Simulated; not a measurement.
# Simulated STM of Hf(0001)-c(4x2)-Cu, hcp site, part 2 of 3

What would an STM show on Hf(0001)-c(4x2)-Cu, hcp site at several biases?

Plane-wave DFT, LDA, built-in PAW (the session's first sound run).

So far. Step 2 (Relaxing the slab): The work function of the upper face is 4.41 eV.

**3. Images and spectra**

This step: plane-wave DFT, LDA, built-in PAW; Tersoff-Hamann images.

In the Tersoff-Hamann model the current follows the density of the states between the Fermi level and the bias, at the tip's place. That density is a faint tail, so the mesh is dense, empty bands are added and converged tightly, and narrow windows give the spectrum.

Contents of input.yaml:

```yaml
crystal:
  lattice:
    - [6.4, 0.0, 0.0]
    - [0.0, 5.5425625842, 0.0]
    - [0.0, 0.0, 27.1211606158]
  atoms:
    - { symbol: Hf, position: [0.0, 0.33333333, 0.3134084164] }
    - { symbol: Hf, position: [0.25, 0.83333333, 0.3134084164] }
    - { symbol: Hf, position: [0.5, 0.33333333, 0.3134084164] }
    - { symbol: Hf, position: [0.75, 0.83333333, 0.3134084164] }
    - { symbol: Hf, position: [0.0, 0.0, 0.4067377557] }
    - { symbol: Hf, position: [0.25, 0.5, 0.4067377557] }
    - { symbol: Hf, position: [0.5, 0.0, 0.4067377557] }
    - { symbol: Hf, position: [0.75, 0.5, 0.4067377557] }
    - { symbol: Hf, position: [0.0, 0.3250950513, 0.4991010367] }
    - { symbol: Hf, position: [0.2440593302, 0.8358287203, 0.4988204019] }
    - { symbol: Hf, position: [0.5, 0.338298178, 0.4981418213] }
    - { symbol: Hf, position: [0.7559406698, 0.8358287203, 0.4988204019] }
    - { symbol: Hf, position: [0.0, -0.0005468397, 0.5863566155] }
    - { symbol: Hf, position: [0.2501779511, 0.5020534412, 0.5839932904] }
    - { symbol: Hf, position: [0.5, -8.33332e-05, 0.5836410579] }
    - { symbol: Hf, position: [0.7498220489, 0.5020534412, 0.5839932904] }
    - { symbol: Cu, position: [0.5, 0.3304318941, 0.6511687292] }
kpoints:
  mp_grid: { grid: [10, 12, 1] }
hamiltonian:
  xc: lda
scf:
  occupations: { method: fermi_dirac, width: 0.05 }
  convergence: { dr2_threshold: 1.0e-09 }
  n_extra_bands: 33
efield:
  axis: 3
  dipole_correction: true
  ramp_position: 0.97
  ramp_width: 0.06
output:
  band_densities:
    - { e_range: [-0.1, 0] }
    - { e_range: [-0.5, 0] }
    - { e_range: [-1.0, 0] }
    - { e_range: [0, 0.1] }
    - { e_range: [0, 0.5] }
    - { e_range: [0, 1.0] }
    - { e_range: [-2.0, -1.8] }
    - { e_range: [-1.8, -1.6] }
    - { e_range: [-1.6, -1.4] }
    - { e_range: [-1.4, -1.2] }
    - { e_range: [-1.2, -1.0] }
    - { e_range: [-1.0, -0.8] }
    - { e_range: [-0.8, -0.6] }
    - { e_range: [-0.6, -0.4] }
    - { e_range: [-0.4, -0.2] }
    - { e_range: [-0.2, 0.0] }
    - { e_range: [0.0, 0.2] }
    - { e_range: [0.2, 0.4] }
    - { e_range: [0.4, 0.6] }
    - { e_range: [0.6, 0.8] }
    - { e_range: [0.8, 1.0] }
    - { e_range: [1.0, 1.2] }
    - { e_range: [1.2, 1.4] }
    - { e_range: [1.4, 1.6] }
    - { e_range: [1.6, 1.8] }
    - { e_range: [1.8, 2.0] }
  band_residual_tolerance: 0.0001
  dos: { projected: true, e_range: [-5, 4] }
  write_potential: true
  write_density: true
  volumetric_format: npy
```

Command:

```bash
$ dft run input.yaml --threads 4 --pin off --max-ram 6144MiB --backend cpu --events-out ev --progress --plain --runs-dir out
```

Numbers of over 12 decimals in the logs are rounded to 6 here.

The program printed:

```text
[...]
Crystal: 17 atoms, lattice volume = 962.053 Å³
Basis set: ecut = 420 eV, 18797 PW (Γ)
Bands: 251, of which v1, the nominal top of the filled ones, is band 218 counted from 1 (217 counted from 0)
Symmetry: 2 space group operations
[...]
k-points: 42 of 120 (time reversal used)
[...]
SCF iter   1: F=—  HF=-254176.332718 eV  |F-HF|=—  |Δ(HF+E_count)|=         —  Δρ=1.09e-2  dr2=2.14e1  ethr=1.77e-3  p=-0.001 e·Å  D=-1.58e-4 V/Å  ΔV_dip=0.00 eV  dr2_dipole=2.30e0  V_vac-E_F(+/−)=4.89/4.88 eV  ⟨swp⟩=6.5  Hψ=33578  notcnv=0  defer=101
[...]
SCF iter  13: F=-254175.757740 eV  HF=-254175.757740 eV  |F-HF|=1.19e-9  |Δ(HF+E_count)|=  7.86e-10  Δρ=2.15e-7  dr2=5.97e-10  ethr=1.00e-12  p=0.037 e·Å  D=6.96e-3 V/Å  ΔV_dip=-0.19 eV  dr2_dipole=6.92e-13  V_vac-E_F(+/−)=4.41/4.60 eV  ⟨swp⟩=20.0  Hψ=51043  notcnv=0
SCF 1 converged in 13 iterations: F = -254175.757740 eV  dr2 = 5.97e-10
[...]
NSCF: frozen V_eff on 42 k-points
efield: sawtooth ramp at fractional position 0.9700 (kept from the solve that this one continues, or follows in the run), width 0.0600; the density the first Hamiltonian is built on has a dipole p = 0.037 e·Å; the dipole correction subtracts the counter field D = 6.96e-3 V/Å, which shifts the + side's vacuum level by -0.19 eV against the − side's; the planar-averaged density in the ramp window peaks in size at 1.6e-6 e/Å³
WARN: The input density's exchange-correlation potential varies sharply where the density is thin. Do not read a vacuum level from v_tot or v_xc, or from such a field of the output density. On a cell that repeats whose density bears no net charge and no dipole along the vacuum's axis use v_es (v_loc + v_h of the components); under efield.dipole_correction with no amplitude use v_es + v_field, which holds any external [...]
SCF converged after 13 iterations
the last check of whether an eigenvalue changes by more than its tolerance under the output density was not made (no_room)
Free energy (F): -254175.757740 eV
[...]
Internal energy: -254175.558898 eV  (E = F + TS)
E sigma→0 (E₀):  -254175.658319 eV
Entropy (-TS):   -0.198842 eV (-11.697 meV/atom)
Fermi energy:    4.778483 eV
Dipole field:    D = 0.006960 V/Å  (p = 0.037003 e·Å, saw-weighted, corrected)
Work function:   Φ+ = 4.4106 eV   Φ− = 4.5993 eV
[...]
--- Band table (eV; the first three rows and the last of 42) ---
  k-point 0: bands = [... 214 lower, 4.3903, 4.7428, 4.8839, 5.0388, 5.0519, 5.0852, 5.1606, 5.2364, ... 29 higher]
  k-point 1: bands = [... 214 lower, 4.5796, 4.7365, 4.8770, 4.9866, 5.0271, 5.1533, 5.2525, 5.2748, ... 29 higher]
  k-point 2: bands = [... 214 lower, 4.7627, 4.7641, 4.8531, 5.0325, 5.1278, 5.1640, 5.1768, 5.3218, ... 29 higher]
  k-point 41: bands = [... 214 lower, 4.2556, 4.2867, 4.3404, 4.4340, 4.4620, 4.4744, 4.4850, 5.0924, ... 29 higher]
--- Band densities, each state counted as filled ---
  window                                       electrons  max residual (eV)  cut levels
  e_range: [-0.1, 0]                            2.916667             2.6e-6           0
  e_range: [-0.5, 0]                           10.466667             2.6e-6           0
  e_range: [-1, 0]                             20.866667             2.6e-6           0
  e_range: [0, 0.1]                             2.200000             1.0e-5           0
  e_range: [0, 0.5]                            10.966667             2.7e-5           0
  e_range: [0, 1]                              23.000000             4.1e-5           0
  e_range: [-2, -1.8]                           1.900000             7.3e-7           0
  e_range: [-1.8, -1.6]                         2.016667             7.6e-7           0
  e_range: [-1.6, -1.4]                         3.683333             7.0e-7           0
  e_range: [-1.4, -1.2]                         2.583333             1.7e-6           0
  e_range: [-1.2, -1]                           5.466667             1.0e-6           0
  e_range: [-1, -0.8]                           6.750000             1.1e-6           0
  e_range: [-0.8, -0.6]                         2.500000             8.3e-7           0
  e_range: [-0.6, -0.4]                         2.800000             1.6e-6           0
  e_range: [-0.4, -0.2]                         3.750000             1.0e-6           0
  e_range: [-0.2, 0]                            5.066667             2.6e-6           0
  e_range: [0, 0.2]                             4.200000             1.5e-5           0
  e_range: [0.2, 0.4]                           4.250000             2.3e-5           0
  e_range: [0.4, 0.6]                           5.566667             4.9e-5           0
  e_range: [0.6, 0.8]                           4.000000             3.8e-5           0
  e_range: [0.8, 1]                             4.983333             2.3e-5           0
  e_range: [1, 1.2]                             7.066667             8.7e-6           0
  e_range: [1.2, 1.4]                           5.366667             7.7e-6           0
  e_range: [1.4, 1.6]                           3.950000             1.2e-5           0
  e_range: [1.6, 1.8]                           2.983333             1.1e-5           0
  e_range: [1.8, 2]                             6.066667             5.9e-6           0
```

Run time: 25 min. Hardware: 4 threads of Arm Neoverse V1, shared host; peak memory 5.2 GiB.

Numbers from this step:

```yaml
energy_at_zero_smearing: -254175.6583 eV
work_function_upper_face: 4.411 eV
work_function_lower_face: 4.599 eV
dipole_along_the_normal: 0.03700 e·Å
decay_constant_at_minus_0p1_v: 1.146 Å⁻¹
decay_constant_at_minus_0p5_v: 1.167 Å⁻¹
decay_constant_at_minus_1_v: 1.186 Å⁻¹
decay_constant_at_plus_0p1_v: 1.104 Å⁻¹
decay_constant_at_plus_0p5_v: 1.073 Å⁻¹
decay_constant_at_plus_1_v: 1.062 Å⁻¹
step_between_the_vacuum_levels: -0.1888 eV
```

Tip height over the top atom over a1 and a2. Constant current at the density 4.095e-06 e/Å^3, sample bias +0.1 V.

Ten even steps from '0' (3.23 Å) to '9' (3.73 Å):
```
00012234455555443321100
00112234445555443321100
11112334455555443322111
11122344555665544332211
22223345566666654433222
22233455677777665443322
22334456778887766543332
23334567788888876544333
33344567889999877654333
23345667899999887654333
22345678899999987654332
22345678899999987654332
22345678899999987654322
12234567899999887654322
11234567888998877653221
11234566788888776543211
00123456677777766543210
00123445666776665432100
00012345556666554332100
00012334555555544321100
```
Columns: a1 from 0 to 0.978; rows upwards: a2 from 0 to 0.95.

Tip height over the top atom over a1 and a2. Constant current at the density 1.924e-05 e/Å^3, sample bias +0.5 V.

Values in Å, 12 rows by 16 columns, each cell a mean:
```
3.10 3.13 3.20 3.28 3.36 3.43 3.47 3.50 3.50 3.48 3.45 3.38 3.31 3.23 3.15 3.10
3.13 3.15 3.21 3.27 3.34 3.41 3.45 3.48 3.48 3.46 3.42 3.37 3.30 3.23 3.17 3.13
3.18 3.20 3.24 3.30 3.37 3.43 3.47 3.50 3.51 3.49 3.45 3.39 3.33 3.26 3.21 3.18
3.23 3.25 3.30 3.36 3.43 3.50 3.55 3.58 3.59 3.56 3.52 3.46 3.39 3.32 3.26 3.24
3.27 3.29 3.35 3.42 3.50 3.58 3.63 3.66 3.67 3.64 3.60 3.53 3.45 3.37 3.31 3.28
3.30 3.32 3.39 3.47 3.56 3.64 3.70 3.73 3.74 3.71 3.67 3.59 3.50 3.42 3.34 3.30
3.31 3.34 3.42 3.51 3.61 3.69 3.75 3.79 3.79 3.77 3.72 3.64 3.55 3.45 3.36 3.32
3.30 3.33 3.42 3.52 3.62 3.71 3.77 3.81 3.81 3.78 3.74 3.65 3.56 3.46 3.36 3.31
3.27 3.31 3.40 3.51 3.61 3.70 3.76 3.79 3.80 3.77 3.72 3.64 3.54 3.44 3.33 3.28
3.21 3.25 3.35 3.46 3.56 3.65 3.71 3.74 3.75 3.72 3.67 3.59 3.50 3.39 3.28 3.22
3.15 3.19 3.29 3.39 3.49 3.58 3.63 3.67 3.67 3.65 3.60 3.53 3.43 3.33 3.22 3.16
3.10 3.14 3.23 3.33 3.42 3.50 3.55 3.58 3.59 3.56 3.52 3.45 3.36 3.27 3.17 3.11
```
Columns: a1 from 0 to 0.978; rows upwards: a2 from 0 to 0.95.

Tip height over the top atom over a1 and a2. Constant current at the density 3.122e-06 e/Å^3, sample bias -0.1 V.

Values in Å, 12 rows by 16 columns, each cell a mean:
```
3.27 3.28 3.32 3.37 3.42 3.46 3.48 3.50 3.50 3.49 3.47 3.43 3.39 3.34 3.29 3.27
3.27 3.29 3.32 3.36 3.41 3.46 3.49 3.51 3.51 3.50 3.47 3.43 3.38 3.34 3.30 3.28
3.29 3.31 3.34 3.38 3.43 3.49 3.52 3.55 3.55 3.53 3.50 3.45 3.40 3.35 3.31 3.30
3.32 3.33 3.37 3.42 3.48 3.54 3.58 3.61 3.62 3.59 3.56 3.50 3.44 3.39 3.34 3.32
3.35 3.36 3.40 3.46 3.52 3.59 3.63 3.66 3.67 3.64 3.60 3.54 3.48 3.42 3.37 3.35
3.36 3.38 3.43 3.49 3.56 3.62 3.67 3.70 3.70 3.68 3.64 3.58 3.51 3.45 3.39 3.37
3.37 3.39 3.45 3.51 3.58 3.64 3.68 3.71 3.71 3.69 3.66 3.60 3.53 3.47 3.41 3.38
3.37 3.39 3.45 3.51 3.58 3.64 3.67 3.70 3.70 3.68 3.65 3.60 3.54 3.47 3.41 3.38
3.36 3.38 3.44 3.50 3.57 3.62 3.65 3.67 3.67 3.66 3.63 3.59 3.53 3.46 3.40 3.37
3.34 3.36 3.42 3.48 3.53 3.58 3.61 3.62 3.62 3.61 3.59 3.55 3.50 3.44 3.38 3.34
3.31 3.33 3.38 3.44 3.49 3.53 3.56 3.57 3.57 3.57 3.55 3.51 3.46 3.40 3.34 3.31
3.28 3.30 3.35 3.40 3.45 3.49 3.51 3.53 3.53 3.52 3.50 3.47 3.42 3.37 3.31 3.28
```
Columns: a1 from 0 to 0.978; rows upwards: a2 from 0 to 0.95.

Tip height over the top atom over a1 and a2. Constant current at the density 1.160e-05 e/Å^3, sample bias -0.5 V.

Values in Å, 12 rows by 16 columns, each cell a mean:
```
3.32 3.33 3.36 3.40 3.43 3.47 3.49 3.50 3.50 3.49 3.48 3.45 3.41 3.38 3.34 3.32
3.32 3.33 3.35 3.39 3.42 3.46 3.48 3.49 3.50 3.49 3.47 3.43 3.40 3.36 3.34 3.32
3.32 3.33 3.36 3.39 3.43 3.47 3.50 3.52 3.52 3.51 3.48 3.44 3.40 3.37 3.34 3.32
3.33 3.34 3.37 3.41 3.46 3.51 3.54 3.57 3.57 3.55 3.52 3.48 3.43 3.38 3.35 3.34
3.35 3.36 3.39 3.44 3.49 3.55 3.59 3.62 3.62 3.60 3.57 3.51 3.46 3.41 3.37 3.35
3.36 3.38 3.42 3.47 3.53 3.59 3.63 3.66 3.66 3.64 3.61 3.55 3.49 3.43 3.39 3.37
3.38 3.39 3.44 3.50 3.56 3.62 3.66 3.69 3.69 3.67 3.64 3.58 3.52 3.46 3.41 3.38
3.39 3.40 3.45 3.51 3.57 3.63 3.67 3.69 3.69 3.68 3.64 3.59 3.53 3.47 3.42 3.39
3.39 3.40 3.45 3.51 3.57 3.62 3.65 3.68 3.68 3.66 3.64 3.59 3.53 3.47 3.42 3.39
3.37 3.39 3.44 3.49 3.55 3.59 3.62 3.64 3.64 3.63 3.60 3.56 3.51 3.46 3.41 3.38
3.36 3.37 3.42 3.46 3.51 3.55 3.58 3.59 3.60 3.59 3.56 3.53 3.48 3.43 3.39 3.36
3.34 3.35 3.39 3.43 3.47 3.51 3.53 3.54 3.55 3.54 3.52 3.48 3.45 3.40 3.36 3.34
```
Columns: a1 from 0 to 0.978; rows upwards: a2 from 0 to 0.95.

Density over a1 and a2. Constant height 3.5 Å over the top atom, sample bias -0.5 V.

Ten even steps from '_' (0.77 × 1e-5 e/Å³) to '@' (1.90 × 1e-5 e/Å³):
```
________....::::--------------::::....________
__________....::::----------::::::....________
__________....::::::--------::::......________
__________....::::----------::::::....________
__________..::::------====----::::....________
________....::----============--::::..________
________..::::--==++++++++++====--::....______
______....::--==++**********++==--::::..______
______..::::--++**##########**++==--::....____
____....::--==++**##%%%%%%%%##**++--::::..____
____....::--==**##%%@@@@@@%%%%**++==--::....__
__....::::==++**##%%@@@@@@@@%%##++==--::......
......::--==++**##%%@@@@@@@@%%##**==--::......
......::--==++**##%%@@@@@@@@%%##**==--::......
......::--==++**##%%%%@@%%%%##**++==--::......
__....::::--==++**####%%%%####**++==--::....__
____....::--==++****######****++==----::....__
____....::::--==++++++****++++====--::....____
______....::----====++++++======--::::..______
________..::::------========----::::....______
```
Columns: a1 from 0 to 0.978; rows upwards: a2 from 0 to 0.95.

Table of local density of states 4 A over the top atom by energy, zero at the Fermi level; values in e/(Å³ eV):

```csv
energy (eV),mean over the cell,over Cu (atom 17)
-1.90,1.8e-6,6.7e-6
-1.70,4.9e-6,1.8e-5
-1.50,2.2e-6,7.1e-6
-1.30,9.3e-7,2.5e-6
-1.10,3.8e-6,6.3e-6
-0.90,9.0e-6,1.7e-5
-0.70,1.5e-6,3.5e-6
-0.50,4.4e-6,8.0e-6
-0.30,6.9e-6,1.1e-5
-0.10,8.6e-6,1.2e-5
-0.05,9.9e-6,1.5e-5
0.05,1.4e-5,2.1e-5
0.10,1.3e-5,2.2e-5
0.30,1.3e-5,2.6e-5
0.50,1.4e-5,3.1e-5
0.70,6.2e-6,1.6e-5
0.90,3.0e-5,8.9e-5
1.10,4.2e-5,1.1e-4
1.30,3.7e-5,7.8e-5
1.50,4.2e-5,1.0e-4
1.70,2.3e-5,7.8e-5
1.90,1.3e-4,3.9e-4
```

States from 0 to 0.1 eV. The planar mean of the window's density by height over the top atom:

```csv
height over the top atom (Å),planar mean of the window's density (e/Å³)
1.50,2.8e-4
1.75,1.7e-4
2.00,1.0e-4
2.25,6.1e-5
2.50,3.6e-5
2.75,2.1e-5
3.00,1.2e-5
3.25,7.1e-6
3.50,4.1e-6
3.75,2.4e-6
4.00,1.4e-6
4.25,7.8e-7
4.50,4.5e-7
4.75,2.6e-7
5.00,1.5e-7
5.25,8.5e-8
5.50,4.9e-8
5.75,2.8e-8
6.00,1.6e-8
6.25,9.2e-9
6.50,5.3e-9
6.75,3.0e-9
7.00,1.7e-9
7.25,9.7e-10
```

Projected DOS per atom over height of the atomic layer and energy from the Fermi level. Layers: Hf4 Hf4 Hf4 Hf4 Cu from below.

Ten even steps from '_' (0.1 states/eV) to '@' (17.3 states/eV), each cell a mean:
```
__________
__________
__________
__________
__......__
__________
..________
..________
__________
__________
__......__
__________
__________
__________
__________
________::
________@@
________::
__________
__________
__________
__________
```
Columns: height of the atomic layer (Å) from 8.5 to 17.7 (not evenly spaced); rows upwards: energy from the Fermi level (eV) from -4.97 to 2.66.

Band density in the ca plane at fractional y = 0.325, with atoms of Hf and Cu within 0.2 Å of it.

Values in units of 1e-2 Å⁻³, 9 rows by 16 columns, each cell a mean:
```
1.6 0.4 0.6 0.9 0.7 0.8 0.6 0.9 0.5 0.1 0.0 0.0 0.0 0.0 0.0 0.0
0.8 0.4 0.6 0.6 0.4 0.3 0.5 0.9 0.5 0.1 0.0 0.0 0.0 0.0 0.0 0.0
0.7 0.5 0.5 0.6 0.4 0.3 0.4 0.8 0.4 0.2 0.0 0.0 0.0 0.0 0.0 0.0
1.4 0.3 0.5 0.7 0.8 0.9 0.6 0.6 0.6 0.7 0.1 0.0 0.0 0.0 0.0 0.0
1.6 0.4 0.4 0.7 0.8 1.0 0.6 0.5 2.7 2.6 0.1 0.0 0.0 0.0 0.0 0.0
1.1 0.4 0.5 0.7 0.7 0.7 0.6 0.7 0.3 0.4 0.1 0.0 0.0 0.0 0.0 0.0
0.7 0.5 0.5 0.5 0.4 0.3 0.4 0.8 0.5 0.2 0.0 0.0 0.0 0.0 0.0 0.0
1.0 0.4 0.6 0.7 0.5 0.4 0.5 0.9 0.5 0.1 0.0 0.0 0.0 0.0 0.0 0.0
1.7 0.4 0.6 0.9 0.7 1.0 0.6 0.9 0.5 0.1 0.0 0.0 0.0 0.0 0.0 0.0
```
Columns run along c (16.0 Å, from fractional 0.32 to 0.91 of the cell), rows up along a (6.4 Å). Atoms in or near the plane, at fractional coordinates: Hf at (0.50, 0.00), Hf at (0.50, 0.50), Cu at (0.65, 0.50).

Band density in the ca plane at fractional y = 0.325, with atoms of Hf and Cu within 0.2 Å of it.

Ten steps, logarithmic in the rise over the least value, from '0' (0.00 Å⁻³) to '9' (0.34 Å⁻³), each cell a mean:
```
65433344444445554444444332100000000000000000
65433344444444443444444332100000000000000000
54433344444443333445544332110000000000000000
44433444344433333345554332110000000000000000
44433444344433333345554332211000000000000000
54433344444444333344443333321000000000000000
65433344444445544444432344321000000000000000
65433334444555554444432687531000000000000000
65433334444555554444432799531000000000000000
65433344444445554444432465431000000000000000
54433344444444443444443233321000000000000000
44433444444443333345544333211000000000000000
44434444334433333345554332210000000000000000
54433444444433333445554332110000000000000000
65433344444444433444444332100000000000000000
65433344444445544444444332100000000000000000
65433344444445654444444332100000000000000000
```
Columns run along c (16.0 Å, from fractional 0.32 to 0.91 of the cell), rows up along a (6.4 Å). Atoms in or near the plane, at fractional coordinates: Hf at (0.50, 0.00), Hf at (0.50, 0.50), Cu at (0.65, 0.50).

Band density in the ca plane at fractional y = 0.325, with atoms of Hf and Cu within 0.2 Å of it.

Ten steps, logarithmic in the rise over the least value, from '0' (0.00 Å⁻³) to '9' (0.63 Å⁻³), each cell a mean:
```
66555555555555554445444321100000000000000000
65545555544455544444444322100000000000000000
54444455444444444444444322100000000000000000
44434454444443333345544322110000000000000000
44444454444443333345544332210000000000000000
54444454444444444444443233221000000000000000
65555555544555544444432344321000000000000000
66555555555555654454422687532100000000000000
56655555555555654454423799632100000000000000
66555555554555554454432465431100000000000000
55444555444444444444432233321000000000000000
44444454444444443445543332211000000000000000
44434454444443333345544332110000000000000000
44444454444444443445544322110000000000000000
55444555444445444444444322100000000000000000
65555555554555554444444321100000000000000000
56555555555555654455443321100000000000000000
```
Columns run along c (16.0 Å, from fractional 0.32 to 0.91 of the cell), rows up along a (6.4 Å). Atoms in or near the plane, at fractional coordinates: Hf at (0.50, 0.00), Hf at (0.50, 0.50), Cu at (0.65, 0.50).

By hand: a state at energy E under a flat barrier decays with κ = 0.512 √(barrier in eV) Å⁻¹. For the window at +0.1 V the mean barrier is 4.41 − (+0.05) = 4.36 eV, so κ = 1.07 Å⁻¹ for states at the zone centre; the fit gives 1.10 Å⁻¹. It is larger, as for states with momentum along the surface, which decay faster.

Over the biases and setpoints the corrugation runs from 0.38 to 1.0 Å.

(Part 2 of 3 ends here.)

[Logs are printed without paths, hosts, clocks, repeated set-up lines and the standing remarks that a program may print on its own settings, such as how far it seeks lower states.]

[Hosts, paths, dates, database ids (printed as entryN), source tags and the programs' standing remarks are cut or masked in the printed files.]
